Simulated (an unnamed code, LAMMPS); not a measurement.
# Glassy 44SiO2-56MgO (mol %) (83 atoms): cost and accuracy of settings, part 3 of 3

Aim: see how far forces, energy, pressure and gap of glassy 44SiO2-56MgO (mol %) (83 atoms) move when the settings change, and what each change costs. A setting counts as converged where the r.m.s. difference of forces stays under 1 % of the r.m.s. force.

unnamed code; Kohn-Sham DFT, PBE, PAW (set soft_2), plane waves.

The cell: 15 Si, 19 Mg and 49 O. The quench rate of 30 K/ps is orders of magnitude faster than experiment. The starting topology of bonds comes from the classical model. Only the Γ point is sampled in the main run, in a cell whose shortest periodic width is 10 Å.

So far. Step 8 (Dispersion D3(BJ)+ATM): Forces differ from the reference by 5.0 meV/Å r.m.s., 0.35 % of their size; the pressure by -2.3 GPa. Step 9 (Cutoff 250 eV): Forces differ from the reference by 154 meV/Å r.m.s., 11 % of their size, far over a tolerance of 1 %; the energy by +1119 meV/atom, the pressure by +1.4 GPa and the gap by -0.13 eV. The setting is coarser than the default on purpose.

## 11. What the reference run shows

The comparisons rest on this run, so its electronic structure is set out here.

Neighbours are counted within 2.62 Å (O-Mg), 2.12 Å (O-Si).

Length of the force by element and coordination:

| element | coordination | atoms | mean length of the force (eV/Å) | spread | least | most |
| --- | --- | --- | --- | --- | --- | --- |
| Mg | all | 19 | 1.42 | 0.458 | 0.707 | 2.60 |
| Mg | 4 | 10 | 1.40 | 0.380 | 0.829 | 1.99 |
| Mg | 5 | 6 | 1.37 | 0.618 | 0.707 | 2.60 |
| Mg | 6 | 3 | 1.58 | 0.231 | 1.27 | 1.82 |
| O | all | 49 | 2.29 | 1.20 | 0.442 | 6.31 |
| O | 2 | 11 | 2.06 | 0.740 | 1.19 | 3.27 |
| O | 3 | 26 | 2.50 | 1.42 | 0.543 | 6.31 |
| O | 4 | 12 | 2.04 | 0.912 | 0.442 | 3.61 |
| Si | all | 15 | 2.96 | 1.35 | 1.23 | 5.65 |

Intrinsic-atomic-orbital charges by element and coordination:

| element | coordination | atoms | mean charge (e) | spread | least | most |
| --- | --- | --- | --- | --- | --- | --- |
| Mg | all | 19 | 1.60 | 0.0155 | 1.57 | 1.63 |
| Mg | 4 | 10 | 1.60 | 0.0129 | 1.58 | 1.62 |
| Mg | 5 | 6 | 1.61 | 0.0143 | 1.59 | 1.63 |
| Mg | 6 | 3 | 1.60 | 0.0216 | 1.57 | 1.62 |
| O | all | 49 | -1.13 | 0.151 | -1.53 | -0.887 |
| O | 2 | 11 | -0.956 | 0.0806 | -1.12 | -0.887 |
| O | 3 | 26 | -1.13 | 0.0841 | -1.20 | -0.945 |
| O | 4 | 12 | -1.29 | 0.139 | -1.53 | -1.17 |
| Si | all | 15 | 1.65 | 0.0388 | 1.60 | 1.75 |

Bader charges by element and coordination:

| element | coordination | atoms | mean Bader charge (e) | spread | least | most |
| --- | --- | --- | --- | --- | --- | --- |
| Mg | all | 19 | 1.73 | 0.0115 | 1.70 | 1.76 |
| Mg | 4 | 10 | 1.73 | 0.011 | 1.70 | 1.74 |
| Mg | 5 | 6 | 1.74 | 0.0078 | 1.73 | 1.76 |
| Mg | 6 | 3 | 1.74 | 0.0105 | 1.72 | 1.75 |
| O | all | 49 | -1.68 | 0.0161 | -1.72 | -1.63 |
| O | 2 | 11 | -1.67 | 0.0212 | -1.72 | -1.63 |
| O | 3 | 26 | -1.67 | 0.0132 | -1.70 | -1.64 |
| O | 4 | 12 | -1.69 | 0.0114 | -1.70 | -1.66 |
| Si | all | 15 | 3.28 | 0.0149 | 3.24 | 3.30 |

Density of states as counts of states in windows of 1 eV (from the Fermi level), total and the larger projections:

| from (eV) | to (eV) | total | O p | Si p |
| --- | --- | --- | --- | --- |
| -14 | -10 | 0.0 | 0.0 | 0.0 |
| -10 | -9 | 5.1 | 3.5 | 0.3 |
| -9 | -8 | 7.0 | 4.9 | 0.6 |
| -8 | -7 | 11.5 | 8.2 | 1.2 |
| -7 | -6 | 16.1 | 12.4 | 1.7 |
| -6 | -5 | 27.1 | 21.7 | 2.6 |
| -5 | -4 | 45.8 | 38.4 | 3.4 |
| -4 | -3 | 47.7 | 43.0 | 1.7 |
| -3 | -2 | 57.9 | 54.6 | 1.0 |
| -2 | -1 | 51.8 | 49.8 | 0.6 |
| -1 | 0 | 22.6 | 21.8 | 0.3 |
| 0 | 1 | 1.3 | 1.3 | 0.0 |
| 1 | 3 | 0.0 | 0.0 | 0.0 |
| 3 | 4 | 2.0 | 0.1 | 0.0 |
| 4 | 5 | 3.9 | 0.5 | 0.3 |

The curve was stored every 0.100 eV, coarse against its broadening of 0.08 eV, so these counts are rough.

With fixed occupations the program's Fermi level is the highest filled level; weight inside the gap is the broadening of levels at its edges.

Between -26 and -14 eV lie 98 more states.

The stored curve holds about 392 of the 544 electrons; the rest, give or take the few that broadening carries across the Fermi level, lie in deeper levels below its range.

The levels nearest the highest filled one (over half full), pooled over k-points and spins:

| level less the highest filled one (eV) | occupation |
| --- | --- |
| -0.480 | 2 |
| -0.367 | 2 |
| -0.287 | 2 |
| -0.152 | 2 |
| -0.0393 | 2 |
| 0 | 2 |
| 3.15 | 0 |
| 4.74 | 0 |
| 4.94 | 0 |
| 5.09 | 0 |
| 5.19 | 0 |
| 5.57 | 0 |

Electrostatic potential energy in the bc plane at fractional x = 0.701, with atoms of Si and Mg and O within 0.2 Å of it. With pseudopotentials it is smooth inside the atoms' cores, unlike the true potential.

Ten even steps from '0' (-46 eV) to '9' (11 eV), each cell a mean:
```
9851137999999950049999999999
9720016668999973368999999999
9740025214999998777899999999
9875576214999998657899988899
9998899778999998767898865688
9999999999999998635898620378
9999999999999998301698620378
9999999999999998412799865788
9999999999999987667999988888
8899999999866762137899999988
3689999988511330005899999874
0178999888511440016899999840
0278999888866875468999999850
4689999989999998889999999875
8899999999999999999999999998
9999999999999999999999999999
9999999888999999999999999988
9999998777897447999999999999
9999988656896225777888999999
9999988767898545313656999999
9985578888999985001578999999
9961149999999986213689999999
9962159999999997667899999999
9986579999999962268999999999
```
Columns run along b (10.0 Å; values clipped at the 3rd and 97th percentile), rows up along c (10.0 Å). Atoms in or near the plane, at fractional coordinates: Si at (0.14, 0.92), Si at (0.57, 0.54), Mg at (0.00, 0.49), O at (0.56, 0.97), O at (0.62, 0.71), O at (0.42, 0.53), O at (0.14, 0.08), O at (0.29, 0.87).

Valence density in the bc plane at fractional x = 0.701, with atoms of Si and Mg and O within 0.2 Å of it. It is the smooth field of the valence electrons, not physical close to the nuclei.

Ten steps, logarithmic in the rise over the least value, from '0' (0 e/Å³) to '9' (19 e/Å³), each cell a mean:
```
0122222221000257753100000000
1111023453200246642100000000
1222135676310123321111100000
1222124675310001221111110001
1111112443100001232211123200
0000001111000012465311267510
0000000000000013677421267510
0000000000000013576420023200
0001110000111112343210001110
0012221001355322222100001111
5312221112577531012100001125
9721111112577531122210000149
9620000112344321122210000048
5200000111111100111100000014
1000001111000000000000000111
2100011111000000000000001223
2100001111012332100000001233
2100001121124664211111101122
1000001232125665312333210111
0012211121013554212454210000
0135542100001232112343210000
0257753100000112211221100000
0246752100000123432100000000
0134432100000246642100000000
```
Columns run along b (10.0 Å), rows up along c (10.0 Å). Atoms in or near the plane, at fractional coordinates: Si at (0.14, 0.92), Si at (0.57, 0.54), Mg at (0.00, 0.49), O at (0.56, 0.97), O at (0.62, 0.71), O at (0.42, 0.53), O at (0.14, 0.08), O at (0.29, 0.87).

Mean intrinsic-atomic-orbital charges: Mg +1.60, O -1.13, Si +1.65 e. Mean Bader charges: Mg +1.73, O -1.68, Si +3.28 e.

## 12. Distances and neighbours

These statistics describe the geometry on which the runs were made.

Density 2.76 g/cm³, 12.07 Å³ an atom.

Pair distribution functions g(r), in bins of 0.2 Å:

| r (Å) | total | O-O | O-Mg | O-Si | Mg-Mg | Mg-Si | Si-Si |
| --- | --- | --- | --- | --- | --- | --- | --- |
| 1.40 | 0.05 | 0.00 | 0.00 | 0.25 | 0.00 | 0.00 | 0.00 |
| 1.60 | 2.40 | 0.00 | 0.00 | 11.25 | 0.00 | 0.00 | 0.00 |
| 1.80 | 0.33 | 0.00 | 0.37 | 1.09 | 0.00 | 0.00 | 0.00 |
| 2.00 | 1.39 | 0.00 | 5.13 | 0.00 | 0.00 | 0.00 | 0.00 |
| 2.20 | 0.69 | 0.00 | 2.54 | 0.00 | 0.00 | 0.00 | 0.00 |
| 2.40 | 0.28 | 0.39 | 0.45 | 0.00 | 0.36 | 0.00 | 0.00 |
| 2.60 | 1.31 | 3.32 | 0.26 | 0.00 | 1.00 | 0.39 | 0.00 |
| 2.80 | 0.77 | 1.45 | 0.33 | 0.07 | 1.92 | 0.69 | 0.00 |
| 3.00 | 0.80 | 1.11 | 0.23 | 0.06 | 2.88 | 1.51 | 1.99 |
| 3.20 | 1.13 | 1.52 | 0.50 | 0.43 | 1.08 | 2.57 | 3.17 |
| 3.40 | 1.21 | 1.11 | 0.85 | 0.93 | 1.52 | 3.77 | 0.00 |
| 3.60 | 0.91 | 0.90 | 0.96 | 1.01 | 0.51 | 1.19 | 0.00 |
| 3.80 | 1.21 | 0.81 | 1.62 | 1.83 | 0.46 | 0.57 | 0.72 |
| 4.00 | 1.03 | 0.51 | 1.26 | 1.93 | 0.56 | 0.61 | 0.66 |
| 4.20 | 1.01 | 0.66 | 1.09 | 1.69 | 0.50 | 0.95 | 0.62 |
| 4.40 | 1.20 | 0.72 | 1.50 | 1.83 | 0.46 | 0.93 | 1.64 |
| 4.60 | 0.99 | 0.70 | 1.38 | 0.89 | 0.73 | 0.65 | 2.56 |
| 4.80 | 0.92 | 0.95 | 1.13 | 0.63 | 0.86 | 0.85 | 0.93 |

Bonds by pair of elements; cutoffs follow the first minimum of g(r), held within bounds set by covalent radii, and pairs that aren't listed don't count as bonded:

| pair A-B | cutoff (Å) | bonds | mean length (Å) | spread (Å) | shortest (Å) | B about A | A about B |
| --- | --- | --- | --- | --- | --- | --- | --- |
| O-Mg | 2.62 | 88 | 2.10 | 0.151 | 1.85 | 1.80 | 4.63 |
| O-Si | 2.12 | 60 | 1.61 | 0.056 | 1.49 | 1.22 | 4 |

How many atoms have how many bonded neighbours:

| element | mean | 2 | 3 | 4 | 5 | 6 |
| --- | --- | --- | --- | --- | --- | --- |
| Mg | 4.63 | 0 | 0 | 10 | 6 | 3 |
| O | 3.02 | 11 | 26 | 12 | 0 | 0 |
| Si | 4 | 0 | 0 | 15 | 0 | 0 |

Oxygen atoms by the number of network formers (Si, P, Ge, B, Al, As, Ga) bound to them:

| network formers bound to O | O atoms | per cent |
| --- | --- | --- |
| 0 | 3 | 6.1 |
| 1 | 32 | 65.3 |
| 2 | 14 | 28.6 |

Network units: each former by its oxygen neighbours and how many of them bridge to another former:

| former | O neighbours | bridging O | atoms |
| --- | --- | --- | --- |
| Si | 4 | 1 | 5 |
| Si | 4 | 2 | 8 |
| Si | 4 | 3 | 1 |
| Si | 4 | 4 | 1 |

For some of the pairs, g(r) has its first main peak near 2.6 Å (O-O), 2.0 Å (O-Mg), 1.6 Å (O-Si), 3.3 Å (Mg-Si) and 3.1 Å (Si-Si). Counting bonds as in the table, 53 % of Mg atoms have 4, 53 % of O atoms have 3 and all Si atoms have 4 bonded neighbours. 29 % of the oxygens bridge two formers (Si) and 65 % are non-bridging; 6 % join none. The commonest Si unit has 4 oxygens, 2 of them shared with other formers (8 of 15 atoms).

A closer look about O58, which bears the longest force: 13 atoms, nearest first, numbered in the order of the input, with positions taken from that point.

| atom | x | y | z | distance (Å) | bonds | intrinsic-atomic-orbital charge (e) | Fx | Fy | Fz (eV/Å) |
| --- | --- | --- | --- | --- | --- | --- | --- | --- | --- |
| O58 | 0.00 | 0.00 | 0.00 | 0.00 | 3 | -1.16 | 5.89 | 2.25 | -0.20 |
| Si4 | -1.40 | -0.48 | 0.17 | 1.49 | 4 | 1.64 | -4.78 | -3.00 | 0.27 |
| Mg18 | 1.21 | 1.30 | -0.90 | 1.99 | 4 | 1.59 | 0.17 | 1.09 | -0.43 |
| Mg33 | 1.28 | -0.29 | 1.54 | 2.02 | 4 | 1.60 | 0.14 | 0.25 | 0.87 |
| O62 | -1.71 | -0.67 | 1.75 | 2.54 | 3 | -0.95 | -0.06 | -0.20 | 2.47 |
| O46 | -1.76 | -1.78 | -0.69 | 2.60 | 3 | -1.14 | -0.96 | -0.12 | -1.24 |
| O72 | -2.54 | 0.58 | -0.24 | 2.62 | 2 | -0.95 | 0.66 | 0.56 | -1.51 |
| O63 | 2.40 | -0.35 | -1.43 | 2.82 | 4 | -1.53 | -0.89 | 0.55 | 0.76 |
| O70 | -0.23 | 2.24 | -1.93 | 2.96 | 3 | -1.19 | 0.24 | -0.84 | 0.19 |
| O37 | 1.16 | 2.42 | 1.64 | 3.15 | 2 | -0.97 | -2.26 | -1.53 | 0.00 |
| O49 | 1.08 | -2.44 | 1.67 | 3.15 | 4 | -1.20 | 1.06 | 1.82 | 0.73 |
| Mg20 | 1.45 | -1.81 | -2.28 | 3.26 | 4 | 1.60 | -1.10 | 1.43 | -0.17 |
| Mg17 | -1.40 | 0.88 | -2.88 | 3.32 | 4 | 1.61 | 0.68 | 0.28 | -0.81 |

The column of bonds counts only the pairs O-Mg within 2.62 Å, O-Si within 2.12 Å; other neighbours, such as metal atoms beside each other in a compound, aren't counted, and periodic images can show an atom twice.

## 13. Results

| Quantity | Value |
| --- | --- |
| free energy per atom | -891.4189 eV/atom |
| pressure | 5.684 GPa |
| r.m.s. force component | 1.457 eV/Å |
| gap (highest filled to lowest empty level) | 3.148 eV |
| wall time of the 7 DFT runs | 27 min |

In words: Tightening the reference moves its forces by 0.043 % with a cutoff of 500 eV and 0.38 % with the k-mesh 2×2×2, within the tolerance. Of the other numerical variants, cutoff 250 eV (11 %) lies over 1 %. Among the changes of functional, dispersion, potentials or spin set against this reference, functional r2SCAN (500 eV) moves the forces most, by 133 meV/Å r.m.s. (9.1 %).

The highest filled and lowest empty levels differ by 3.15 eV (at Γ alone); a semilocal functional tends to put such gaps too low. In a disordered cell it changes from sample to sample, and tail or defect levels can set it. Counting bonds as in the table, 53 % of Mg atoms have 4, 53 % of O atoms have 3 and all Si atoms have 4 bonded neighbours. 29 % of the oxygens bridge two formers (Si) and 65 % are non-bridging; 6 % join none.

**Limits.** The force components of 1.5 eV/Å r.m.s. reflect the temperature of the frame as well as the gap between the generating potential and DFT. The pressure of 5.7 GPa is that of one thermal frame, in which the classical model's bond lengths enter as well as the volume, without the kinetic term.

Measured cost of this study's runs, whether or not they are used above (Mg19Si15O49, 83 atoms):

| program | run | level | k-mesh | cutoff | hardware | wall time |
| --- | --- | --- | --- | --- | --- | --- |
| unnamed code | SCF and DOS | PBE | 1×1×1 | 420 eV | 4 threads of Arm Neoverse N1, shared host | 11 min |
| unnamed code | SCF and DOS | PBE | 2×2×2 | 420 eV | 4 threads of Arm Neoverse N1, shared host | 6.7 min |
| unnamed code | SCF and DOS | r2SCAN | 1×1×1 | 500 eV | 4 threads of Arm Neoverse N1, overloaded host | 2.8 min |
| unnamed code | SCF and DOS | PBE | 1×1×1 | 500 eV | 4 threads of Arm Neoverse N1, overloaded host | 82 s |
| unnamed code | SCF and DOS | PBE | 1×1×1 | 1380 eV | 4 threads of Arm Neoverse N1, shared host | 4.6 min |
| unnamed code | SCF and DOS | PBE+D3(BJ) | 1×1×1 | 420 eV | 4 threads of Arm Neoverse N1, shared host | 43 s |
| unnamed code | SCF and DOS (altered settings) | PBE | 1×1×1 | 250 eV | 4 threads of Arm Neoverse N1, overloaded host | 30 s |

[Logs are printed without paths, hosts, clocks, repeated set-up lines and the standing remarks that a program may print on its own settings, such as how far it seeks lower states.]

[Hosts, paths, dates, database ids (printed as entryN), source tags and the programs' standing remarks are cut or masked in the printed files.]
